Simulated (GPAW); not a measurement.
Consider zinc-blende (ZnTe)1-x(CdTe)x, x = 0.75.

```xyz
16
Lattice="0.0000 6.3868 6.3868 6.3868 0.0000 6.3868 6.3868 6.3868 0.0000" Properties=species:S:1:pos:R:3 pbc="T T T"
Cd   12.7593   12.7610   12.7665
Te    1.6525    1.6496    1.5175
Zn    3.1990    9.5768    6.3943
Te    4.7275    4.7281    1.5417
Cd    3.1891    6.3868    9.5673
Te    4.7869    1.6042    4.7842
Cd    6.4106    3.2124    3.2014
Te    7.9987    4.7971    4.9121
Cd    6.3834    9.5644    3.1839
Te    1.5979    4.7875    4.7842
Cd    9.5822    6.4078    9.5802
Te    4.7967    7.9890    4.9097
Cd    9.5770    9.5820    6.4002
Te    4.8585    4.8502    7.9135
Zn    6.3861    6.3832    6.3788
Te    7.9162    7.9230    7.9168
```

Absorber: atom 2, with 1 Zn at 2.65 Å and 3 Cd at 2.80 Å (distorted tetrahedral). Method: GPAW, LDA, excited-electron core hole (neutral cell), 16-atom cell with 9.0 Å between holes, 3×3×3 k points, dipole transitions, Gaussian full width 9.89 eV.

**Question.** Where do the maxima of the Te K edge fall?

Main maxima up to 24 eV above the zero (height): 7.0 eV (1.13) and 19.8 eV (1.02). A K edge sees empty p states on the absorber. 

The Te K spectrum (energy from the bottom of the conduction band, which holds the excited electron; intensity scaled to a mean of 1 over the first 20 eV):

```tsv
E (eV)	intensity
-2.00	0.34
-1.25	0.42
-0.50	0.51
0.25	0.60
1.00	0.70
1.75	0.79
2.50	0.88
3.25	0.96
4.00	1.02
4.75	1.07
5.50	1.10
6.25	1.12
7.00	1.13
7.75	1.12
8.50	1.11
9.25	1.09
10.00	1.07
10.75	1.04
11.50	1.03
12.25	1.01
13.00	1.00
13.75	0.99
14.50	0.99
15.25	0.99
16.00	1.00
16.75	1.01
17.50	1.01
18.25	1.02
19.00	1.02
19.75	1.02
20.50	1.02
21.25	1.02
22.00	1.01
22.75	1.01
23.50	1.01
24.25	1.01
25.00	1.01
25.75	1.01
26.50	1.01
27.25	1.01
28.00	1.00
28.75	0.99
29.50	0.97
```

The script folds with a Gaussian, whereas the core hole's own line is a Lorentzian, so the onset is too steep and the first peak too high.

Run times and hardware (GPAW, LDA, ZnCd3Te4, 16 atoms, cutoff 400 eV), all on 4 MPI ranks of Arm Neoverse V1, shared host:

| run | k-mesh | spectrum's k-mesh | empty bands | core hole | wall time |
| --- | --- | --- | --- | --- | --- |
| SCF | 2×2×2 | – | – | – | 60 s |
| core-level spectrum | 3×3×3 | 3×3×3 | 265 | XCH | 9.7 min |

[Banner, clock and machine lines of the logs are left out without a mark of their own.]

[Logs are printed without paths, hosts, clocks, repeated set-up lines and the standing remarks that a program may print on its own settings, such as how far it seeks lower states.]

[Hosts, paths, dates, database ids (printed as entryN), source tags and the programs' standing remarks are cut or masked in the printed files.]

[Lists of maxima count a maximum above −3 eV only where it reaches 4 % of the highest in the window and stands out from its surroundings by 2 % of it (1.5 % where it reaches 55 %); shoulders and weaker maxima are passed over, and of the rest the first, up to two pre-edge ones and the few strongest are named.]
